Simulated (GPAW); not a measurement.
# N/Co(0001): work function by functional and basis, part 2 of 2

Aim: the work function of both faces of N/Co(0001), and its spread over functionals and bases.

GPAW 26.7.0; GPAW, PAW setups; slab in vacuum, relaxation (the session's first sound run).

So far, upper work function (eV): step 2 (relaxing the atoms, PBE, GPAW) 6.94; step 6 (OptPBE vdW: xc = "optPBE-vdW", GPAW, PAW setups, GPAW) 7.23; step 7 (self-consistent run: xc = "vdW-DF2", GPAW, PAW setups, GPAW) 7.47; step 8 (self-consistent run: xc = "RPBE") 6.81; step 9 (real-space grid: mode = "fd", PBE, GPAW) 7.00.

## 10. Atomic orbitals: mode = "lcao"

Atom-centred orbitals end a few angstrom from the surface, which tests how much the density's tail matters.

run.py reads:

```python
import json
import numpy as np
from ase import Atoms
from gpaw import GPAW

slab = Atoms(
    ['Co', 'Co', 'Co', 'Co', 'N'],
    positions=[
        [2.51000, 1.44915, 9.00000],
        [0.00000, 0.00000, 11.03561],
        [2.51000, 1.44915, 13.02508],
        [-0.00000, 0.00000, 15.19450],
        [1.25500, 0.72457, 16.24234]],
    cell=[[2.51, 0.0, 0.0], [1.255, 2.17372, 0.0], [0.0, 0.0, 25.44132]],
    pbc=[True, True, False],
    magmoms=[1.7, 1.7, 1.7, 1.7, 0.0])

slab.calc = GPAW(mode='lcao', basis='dzp', h=0.18, xc='PBE', kpts={'size': (14, 14, 1), 'gamma': True},
                 occupations={'name': 'fermi-dirac', 'width': 0.1}, nbands='120%',
                 convergence={'density': 1e-05}, maxiter=200,
                 poissonsolver={'dipolelayer': 'xy'},
                 symmetry={'tolerance': 1e-3}, txt='slab.txt')
result = {}
energy = slab.get_potential_energy()
fermi = slab.calc.get_fermi_level()
v = slab.calc.get_electrostatic_potential().mean((0, 1)) - fermi
n = slab.calc.get_pseudo_density().mean((0, 1))
L = slab.cell[2, 2]
z = np.arange(len(v)) * L / len(v)
low, high = slab.positions[:, 2].min(), slab.positions[:, 2].max()
below, above = np.interp([low - 6.8, high + 6.8], z, v)
slopes = [np.interp(x, z, np.gradient(v, z)) for x in (low - 6.8, high + 6.8)]
eps = np.array([[slab.calc.get_eigenvalues(k, s) for k in range(len(slab.calc.get_ibz_k_points()))]
                for s in range(slab.calc.get_number_of_spins())]) - fermi
top, bottom = eps[eps < 0].max(), eps[eps > 0].min()
dipole = slab.get_dipole_moment()[2]
print(f'energy {energy:.4f} eV, Fermi level {fermi:.4f} eV, dipole {dipole:.5f} e A')
print(f'potential 6.8 A off the faces, from the Fermi level: lower {below:.4f} eV, upper {above:.4f} eV')
print(f'slope of the potential there: lower {slopes[0]:.5f}, upper {slopes[1]:.5f} eV/A')
print(f'nearest levels on the mesh: {top:.4f} and {bottom:.4f} eV')
print('magnetic moment', round(slab.get_magnetic_moment(), 3))
result.update(energy=energy, fermi=fermi, dipole=dipole, below=below, above=above, slopes=slopes, edges=[top, bottom],
              z=z.tolist(), v=v.tolist(), n=n.tolist(), positions=slab.positions.tolist(),
              forces=slab.get_forces(apply_constraint=False).tolist(), moments=slab.get_magnetic_moments().tolist())
json.dump(result, open('result.json', 'w'))
```

The run is started by

```
$ OMP_NUM_THREADS=1 OPENBLAS_NUM_THREADS=1 python run.py
```

The job ended after 13 min (1 thread of Arm Neoverse N1, shared host; peak memory 0.24 GiB).

Numbers from this step:

* dipole along the normal: -0.09173 e·Å
* levels nearest the Fermi level on the mesh: -0.003030, 0.005348 eV from the Fermi level
* upper work function: 6.755 eV
* lower work function: 3.707 eV
* site moments: 1.706, 1.681, 1.610, 0.3554, 0.002850 μB
* sum of the site moments: 5.356 μB

Table of electrostatic potential energy of an electron (without an applied field's), less the Fermi level, planar mean by z:

```tsv
z (Å)	electrostatic potential energy of an electron (without an applied field's), less the Fermi level, planar mean (eV)
0.0	5.23
0.5	3.71
1.0	3.71
1.5	3.71
2.0	3.71
2.5	3.71
3.0	3.71
3.5	3.71
4.0	3.71
4.5	3.71
5.0	3.71
5.5	3.71
6.0	3.70
6.5	3.68
7.0	3.52
7.5	2.88
8.0	0.412
8.5	-9.20
9.0	-24.0
9.5	-9.25
10.0	-1.36
10.5	-8.28
11.0	-23.9
11.5	-10.6
12.0	-1.71
12.5	-8.52
13.0	-23.9
13.5	-10.0
14.0	-0.691
14.5	-4.40
15.0	-21.3
15.5	-18.3
16.0	-14.0
16.5	-8.32
17.0	4.34
17.5	6.45
18.0	6.73
18.5	6.75
19.0	6.75
19.5	6.75
20.0	6.75
20.5	6.75
21.0	6.75
21.5	6.75
22.0	6.75
22.5	6.75
23.0	6.75
23.5	6.75
24.0	6.75
24.5	6.75
25.0	6.75
```

The upper face's work function is 6.755 eV, against 6.943 eV in the first plane-wave PBE run at this geometry.

## 11. The ladder

Times are for 1 thread of Arm Neoverse N1, shared host. Results by setting:

```tsv
no.	run	upper work function (eV)	lower work function (eV)	time	memory (GiB)
1	pw	6.943	4.969	11 min	0.32
2	LDA	7.270	5.334	10 min	0.31
3	revPBE	6.813	4.824	9.9 min	0.32
4	optPBE vdW	7.228	5.149	11 min	0.46
5	vdW DF2	7.471	5.322	19 min	0.47
6	RPBE	6.809	4.800	12 min	0.32
7	fd	6.999	4.966	27 min	0.88
8	lcao	6.755	3.707	13 min	0.24
```

## 12. Side by side

Results and costs are gathered.

This step: comparison of work functions, dipole and cost (GPAW 26.7.0).

Ladder, by row:

```tsv
step	code	work function, upper (eV)	work function, lower (eV)	dipole (e Å)	wall time (s)	peak memory (GiB)	threads
pw	GPAW	6.943	4.969	-0.05949	645.4	0.32	1
LDA	GPAW	7.27	5.334	-0.05831	627.5	0.31	1
revPBE	GPAW	6.813	4.824	-0.05994	596.5	0.32	1
optPBE-vdW	GPAW	7.228	5.149	-0.06266	665.6	0.46	1
vdW-DF2	GPAW	7.471	5.322	-0.06477	1162	0.47	1
RPBE	GPAW	6.809	4.8	-0.06053	712.3	0.32	1
fd	GPAW	6.999	4.966	-0.06112	1614	0.88	1
lcao	GPAW	6.755	3.707	-0.09173	799.6	0.24	1
```

## 13. A changed run

One more run, with changed settings.

This step: GPAW, PAW setups; slab in vacuum (GPAW 26.7.0).

run.py, as its differences from that of step 10:

```diff
@@ -3,3 +3,3 @@
 from ase import Atoms
-from gpaw import GPAW
+from gpaw import GPAW, PW
 
@@ -17,5 +17,5 @@
 
-slab.calc = GPAW(mode='lcao', basis='dzp', h=0.18, xc='PBE', kpts={'size': (14, 14, 1), 'gamma': True},
-                 occupations={'name': 'fermi-dirac', 'width': 0.1}, nbands='120%',
-                 convergence={'density': 1e-05}, maxiter=200,
+slab.calc = GPAW(mode=PW(500), xc='PBE', kpts={'size': (14, 14, 1), 'gamma': True},
+                 occupations={'name': 'fermi-dirac', 'width': 1.0}, nbands='160%',
+                 convergence={'density': 1e-05}, maxiter=50,
                  poissonsolver={'dipolelayer': 'xy'},
```

Wall time 11 min (1 thread); peak memory 0.32 GiB.

The run finished. A setting was moved off its sound value on purpose, so it serves as a test and not as the result.

The fault put into the input: a smearing of electronvolts (width = 1.0).

The two runs compared:

```tsv
quantity	this run	sound run	difference
dipole along the normal (e·Å)	-0.043873	-0.059485	0.0156
upper work function (eV)	6.9006	6.9434	-0.0427
lower work function (eV)	5.4362	4.9693	0.467
sum of the site moments (μB)	-1.374e-4	5.6119	-5.61
```

The two runs differ clearly in the sum of the site moments: -1.4e-4 μB against 5.61 μB.

## 14. Outcome

| Item | Value |
| --- | --- |
| work function, upper and lower face | 6.943 and 4.969 eV |
| dipole along the normal | -0.0595 e Å |

What this shows: With plane waves and PBE the work function is 6.94 eV on the upper face and 4.97 eV on the lower. The two faces differ by 2.0 eV, the step that the slab's dipole makes (e p/(ε0 A) gives 2.0 eV), so the dipole layer is needed. Over the sound runs of the table the upper face's work function spans 6.755 (lcao) to 7.471 eV (vdW-DF2). Atomic orbitals miss the plane-wave value by -0.19 eV, since they describe the tail of the density in the vacuum poorly. The cell of 5.46 Å² holds one N, started on one chosen site; other sites and coverages weren't tried. One magnetic start was tried; another order may lie lower. The in-plane lattice was kept as typed, which isn't the functional's own and leaves some strain; spin-orbit coupling and temperature are left out.

[Logs are printed without paths, hosts, clocks, repeated set-up lines and the standing remarks that a program may print on its own settings, such as how far it seeks lower states.]

[Hosts, paths, dates, database ids (printed as entryN), source tags and the programs' standing remarks are cut or masked in the printed files.]
